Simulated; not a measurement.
# Is the response still linear at 0.3 V/Å? honeycomb BAs 4 layers, AA'

The dipole of a slab grows in proportion to a weak field along its normal. Does the weak-field slope carry to a strong field?

How it was computed: unnamed code, plane waves with PAW datasets (the program's set soft_1), PBE-D3(BJ); atoms held at their relaxed places, 18 Å of vacuum, dipole correction, cell area 9.84 Å², 18×18 k-points, smearing 0.02585 eV. Without field the slab has a gap of 0.65 eV.

```tsv
run	field (V/Å)	dipole (e·Å)
run 1	−0.10	−0.07021
run 2	0.00	0.00000
run 3	0.10	0.07021
run 4	0.30	?
```

Q: Estimate the withheld value from the rows shown.

A least-squares line through the 3 rows shown has slope 0.702100 and intercept 0.000000; no row lies more than 0.00001 e·Å off it. A perfect conductor with that slope would be 180.95 × 0.70210 / 9.84 = 12.91 Å thick. At 0.30 it gives 0.702100 × 0.30 + 0.000000 = 0.21063 e·Å, beyond the rows fitted. Rounding and scatter of the rows alone allow about ±0.00001 e·Å there.

The run itself gives 0.21247 e·Å: a miss of +0.00184 e·Å. That is under 1 % of the induced dipole, so the response is still linear.

**Limits.** Ions are held, so this is the electronic response. Of the series that stay linear within 1 %, this collection keeps about one in seven, and it keeps all that bend.

Wall times in the study that this comes from, which may hold more runs than are used here (PBE-D3(BJ), BAs, 8 atoms, cutoff 420 eV), all on 2 threads of Arm Neoverse V1, shared host:

| run | k-mesh | runs | wall time |
| --- | --- | --- | --- |
| cell relaxation | 12×12×1 | 1 | 3.7 min |
| SCF, bands and DOS | 18×18×1 | 1 | 48 s |
| SCF and bands | 18×18×1 | 4 | 46 to 48 s each |

[Logs are printed without paths, hosts, clocks, repeated set-up lines and the standing remarks that a program may print on its own settings, such as how far it seeks lower states.]
